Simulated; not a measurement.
# TiS2 (1T sheet): how robust is the cRPA U?

What does U in TiS2 (1T sheet) depend on besides the window?

Calculated with an electronic-structure code; constrained RPA on PBE, plane waves, PAW.

Report form: the programs' logs are mostly left out.

### Step 1. The structure

The cell holds 3 atoms: 1 Ti and 2 S. Cell: a = 3.417 Å, b = 3.417 Å, c = 29.382 Å, α = 90.0°, β = 90.0°, γ = 120.0°. Vacuum lies along c.

The structure was relaxed with PBE. The structure was generated from a model, not taken from a measurement. The runs that relaxed it are not among those shown. The program's search for lower electronic states was switched off, so nothing shows that the state found is the lowest. The default PAW set here is soft_2. Its files were made with PBE. The Coulomb interaction is cut off across the vacuum.

### Step 2. Base: Ti t2g + anion p, bands v6 to c3, 6×6×1 mesh, medium accuracy

Constrained RPA screens the interaction with every transition except those inside the target bands, which a later many-body model would treat itself.

Input file input.yaml:

```yaml
crystal:
  lattice:
    - [0.0, 2.41619628, 2.41619628]
    - [2.41619628, -2.41619628, 0.0]
    - [16.96351674, 16.96351674, -16.96351674]
  atoms:
    - { symbol: Ti, position: [0.0, 0.0, 0.3197713847] }
    - { symbol: S, position: [0.3333333333, 0.6666666667, 0.3680292117] }
    - { symbol: S, position: [0.6666666667, 0.3333333333, 0.2715135577] }
  periodic: [true, true, false]
kpoints:
  mp_grid: { grid: [9, 9, 1] }
hamiltonian:
  xc: pbe
scf:
  occupations: { method: gaussian, width: 0.08 }
  n_extra_bands: 19
  max_iter: 150
  lower_state_search: "off"
output:
  crpa:
    kmesh: [6, 6, 1]
    target_bands: [v6, c3]
    projections:
      - { species: Ti, l: d, shell: 3, orbitals: [dxz, dyz, dxy] }
      - { species: S, l: p, shell: 3 }
  local_orbitals:
    kmesh: [12, 12, 1]
    orbitals:
      - { species: Ti, l: d, shell: 3, orbitals: [dxz, dyz, dxy] }
      - { species: S, l: p, shell: 3 }
    window: { bands: [v6, c3] }
    seedname: lo
```

Run with:

```sh
> dft run input.yaml --threads 8 --pin off --max-ram 14745MiB --backend cpu --events-out ev --progress --plain --runs-dir out
```

The job ended after 69 s (8 threads of Intel Xeon Platinum 8559C (Emerald Rapids), shared host; peak memory 2.7 GiB).

This step gave:

```yaml
u: 5.430 eV
u_prime_inter_orbital: 4.488 eV
j: 0.4643 eV
bare_v: 16.16 eV
bare_j: 0.5848 eV
stated_bound_on_u: 0.01534 eV
u_over_bare_v: 0.3361
electrons_in_the_window: 12
head_of_the_constrained_inverse_dielectric_matrix: 0.7016
least_eigenvalue_of_the_projection_s_overlap: 0.4412
target_functions: 9
bands_in_the_sums: 30
r_m_s_miss_of_the_model_bands: 3.80e-4 eV
width_of_the_target_bands: 7.027 eV
weight_of_the_projected_orbitals_in_the_window: 0.9558
```

On the Ti t2g shell, screening brings the on-site interaction from 16.2 eV down to U = 5.43 eV.

### Step 3. Changed: 9×9×1 mesh

Changes to input.yaml since step 2:

```diff
@@ -21,3 +21,3 @@
   crpa:
-    kmesh: [6, 6, 1]
+    kmesh: [9, 9, 1]
     target_bands: [v6, c3]
@@ -26,8 +26 @@
       - { species: S, l: p, shell: 3 }
-  local_orbitals:
-    kmesh: [12, 12, 1]
-    orbitals:
-      - { species: Ti, l: d, shell: 3, orbitals: [dxz, dyz, dxy] }
-      - { species: S, l: p, shell: 3 }
-    window: { bands: [v6, c3] }
-    seedname: lo
```

Elapsed: 4.5 min, on 8 threads; peak memory 2.8 GiB.

Numbers from this step:

- U: 5.437 eV
- U prime (inter-orbital): 4.494 eV
- J: 0.4641 eV
- bare V: 16.15 eV
- bare J: 0.5848 eV
- stated bound on U: 0.01523 eV
- U over bare V: 0.3366
- electrons in the window: 12
- head of the constrained inverse dielectric matrix: 0.7281
- least eigenvalue of the projection's overlap: 0.4412
- target functions: 9
- bands in the sums: 30
- width of the target bands: 7.027 eV
- weight of the projected orbitals in the window: 0.9558

On the Ti t2g shell, screening brings the on-site interaction from 16.1 eV down to U = 5.44 eV.

### Step 4. Changed: 3×3×1 mesh

Changes to input.yaml since step 3:

```diff
@@ -21,3 +21,3 @@
   crpa:
-    kmesh: [9, 9, 1]
+    kmesh: [3, 3, 1]
     target_bands: [v6, c3]
```

The job ended after 10 s (8 threads; peak memory 2.5 GiB).

Numbers from this step:

```yaml
u: 5.570 eV
u_prime_inter_orbital: 4.620 eV
j: 0.4681 eV
bare_v: 16.29 eV
bare_j: 0.5882 eV
stated_bound_on_u: 0.01598 eV
u_over_bare_v: 0.3420
electrons_in_the_window: 12
head_of_the_constrained_inverse_dielectric_matrix: 0.6923
least_eigenvalue_of_the_projection_s_overlap: 0.4412
target_functions: 9
bands_in_the_sums: 30
width_of_the_target_bands: 7.027 eV
weight_of_the_projected_orbitals_in_the_window: 0.9558
```

On the Ti t2g shell, screening brings the on-site interaction from 16.3 eV down to U = 5.57 eV.

### Step 5. Changed: sums over states

Changes to input.yaml since step 4:

```diff
@@ -21,3 +21,3 @@
   crpa:
-    kmesh: [3, 3, 1]
+    kmesh: [6, 6, 1]
     target_bands: [v6, c3]
@@ -26 +26,4 @@
       - { species: S, l: p, shell: 3 }
+    accuracy: sum_over_states
+    n_empty_bands: 48
+    ecut_chi: 250
```

The job ended after 20 s (8 threads; peak memory 1.2 GiB; 2.2 min of CPU time).

This variant gives U = 5.53 eV against 5.43 eV. It is a finite sum over empty states with no bound on its error and stays out of the table below.

### Step 6. Changed: smooth pair densities

Changes to input.yaml since step 5:

```diff
@@ -26,4 +26,2 @@
       - { species: S, l: p, shell: 3 }
-    accuracy: sum_over_states
-    n_empty_bands: 48
-    ecut_chi: 250
+    pair_densities: pseudo
```

It took 57 s on 8 threads; peak memory 2.6 GiB; 7 min of CPU time.

This step gave:

```yaml
u: 5.449 eV
u_prime_inter_orbital: 4.488 eV
j: 0.4734 eV
bare_v: 16.16 eV
bare_j: 0.5848 eV
stated_bound_on_u: 0.01467 eV
u_over_bare_v: 0.3373
electrons_in_the_window: 12
head_of_the_constrained_inverse_dielectric_matrix: 0.7017
least_eigenvalue_of_the_projection_s_overlap: 0.4412
target_functions: 9
bands_in_the_sums: 30
width_of_the_target_bands: 7.027 eV
weight_of_the_projected_orbitals_in_the_window: 0.9558
```

On the Ti t2g shell, screening brings the on-site interaction from 16.2 eV down to U = 5.45 eV.

### Step 7. Changed: more bands than orbitals

Changes to input.yaml since step 6:

```diff
@@ -22,3 +22,3 @@
     kmesh: [6, 6, 1]
-    target_bands: [v6, c3]
+    target_bands: [v6, c4]
     projections:
@@ -26,2 +26 @@
       - { species: S, l: p, shell: 3 }
-    pair_densities: pseudo
```

It took 0.04 s on 8 threads; peak memory 0.1 GiB.

The program refused the input before any cycle.

The program's message: “Error: invalid value for `output.crpa.projections`: 9 orbital(s) selected but the target window spans 10 band(s); name one orbital per band of it”

The fault put into this input: more bands than orbitals.

### Step 8. Changed: strain -1.5%

The cell differs from the one that the last finished run ended in (a 3.417 → 3.366 Å, b 3.417 → 3.366 Å).

Changes to input.yaml since step 7:

```diff
@@ -2,4 +2,4 @@
   lattice:
-    - [0.0, 2.41619628, 2.41619628]
-    - [2.41619628, -2.41619628, 0.0]
+    - [0.0, 2.3799533358, 2.3799533358]
+    - [2.3799533358, -2.3799533358, 0.0]
     - [16.96351674, 16.96351674, -16.96351674]
@@ -22,3 +22,3 @@
     kmesh: [6, 6, 1]
-    target_bands: [v6, c4]
+    target_bands: [v6, c3]
     projections:
@@ -26 +26,8 @@
       - { species: S, l: p, shell: 3 }
+  local_orbitals:
+    kmesh: [12, 12, 1]
+    orbitals:
+      - { species: Ti, l: d, shell: 3, orbitals: [dxz, dyz, dxy] }
+      - { species: S, l: p, shell: 3 }
+    window: { bands: [v6, c3] }
+    seedname: lo
```

It took 67 s on 8 threads; peak memory 2.6 GiB.

This step gave:

```yaml
u: 5.483 eV
u_prime_inter_orbital: 4.550 eV
j: 0.4589 eV
bare_v: 16.04 eV
bare_j: 0.5790 eV
stated_bound_on_u: 0.01575 eV
u_over_bare_v: 0.3418
electrons_in_the_window: 12.00
head_of_the_constrained_inverse_dielectric_matrix: 0.7090
least_eigenvalue_of_the_projection_s_overlap: 0.4389
target_functions: 9
bands_in_the_sums: 30
r_m_s_miss_of_the_model_bands: 4.71e-4 eV
width_of_the_target_bands: 7.382 eV
weight_of_the_projected_orbitals_in_the_window: 0.9549
```

On the Ti t2g shell, screening brings the on-site interaction from 16.0 eV down to U = 5.48 eV.

### Step 9. Changed: strain +1.5%

The cell differs from the one that the last finished run ended in (a 3.366 → 3.468 Å, b 3.366 → 3.468 Å).

Changes to input.yaml since step 8:

```diff
@@ -2,4 +2,4 @@
   lattice:
-    - [0.0, 2.3799533358, 2.3799533358]
-    - [2.3799533358, -2.3799533358, 0.0]
+    - [0.0, 2.4524392242, 2.4524392242]
+    - [2.4524392242, -2.4524392242, 0.0]
     - [16.96351674, 16.96351674, -16.96351674]
```

The job ended after 76 s (8 threads; peak memory 2.7 GiB; 9.3 min of CPU time).

This step gave:

```
U                                                 : 5.395 eV
U prime (inter-orbital)                           : 4.444 eV
J                                                 : 0.4691 eV
bare V                                            : 16.26 eV
bare J                                            : 0.5900 eV
stated bound on U                                 : 0.01539 eV
U over bare V                                     : 0.3319
electrons in the window                           : 12
head of the constrained inverse dielectric matrix : 0.6994
least eigenvalue of the projection's overlap      : 0.4438
target functions                                  : 9
bands in the sums                                 : 30
r.m.s. miss of the model bands                    : 3.02e-4 eV
width of the target bands                         : 6.711 eV
weight of the projected orbitals in the window    : 0.9565
```

On the Ti t2g shell, screening brings the on-site interaction from 16.3 eV down to U = 5.40 eV.

### Step 10. Side by side

Times are wall times on 8 threads of Intel Xeon Platinum 8559C (Emerald Rapids), shared host, good to a factor of about two.

```
                  run  bare V (eV)  U (eV)  J (eV)  bound on U (eV)  width (eV)     time
        target window        16.16   5.430   0.464           0.0153        7.03     69 s
           9×9×1 mesh        16.15   5.437   0.464           0.0152        7.03  4.5 min
           3×3×1 mesh        16.29   5.570   0.468           0.0160        7.03     10 s
smooth pair densities        16.16   5.449   0.473           0.0147        7.03     57 s
         strain -1.5%        16.04   5.483   0.459           0.0158        7.38     67 s
         strain +1.5%        16.26   5.395   0.469           0.0154        6.71     76 s
```

### Step 11. Summary of results

- target window: U 5.43 eV, J 0.46 eV
- 9×9×1 mesh: U 5.44 eV, J 0.46 eV
- 3×3×1 mesh: U 5.57 eV, J 0.47 eV
- smooth pair densities: U 5.45 eV, J 0.47 eV
- strain -1.5%: U 5.48 eV, J 0.46 eV
- strain +1.5%: U 5.40 eV, J 0.47 eV

In words: 9×9×1 mesh moves U by +0.01 eV (within the solver's bounds, for the mean over orbitals) at 3.9 times the time. 3×3×1 mesh moves U by +0.14 eV at 0.15 times the time. Smooth pair densities moves U by +0.02 eV (within the solver's bounds, for the mean over orbitals). Strain -1.5% moves U by +0.05 eV. Strain +1.5% moves U by −0.04 eV. The printed bound covers the solver alone, not the mesh. The parent state is non-magnetic and the interaction static (zero frequency); U depends on the window and the orbitals, so it belongs to this model alone. A window that holds the anion p bands defines a model with explicit ligands; its U belongs to that model and is not the U of DFT+U.

[Paths, hosts, dates, memory and timing lines, banners, echoed tables and standing remarks are left out of the program output.]

[Logs are printed without paths, hosts, clocks, repeated set-up lines and the standing remarks that a program may print on its own settings, such as how far it seeks lower states.]

[Runs of the session that timed out or met a known fault of the program may be left out.]

[Hosts, paths, dates, database ids (printed as entryN), source tags and the programs' standing remarks are cut or masked in the printed files.]
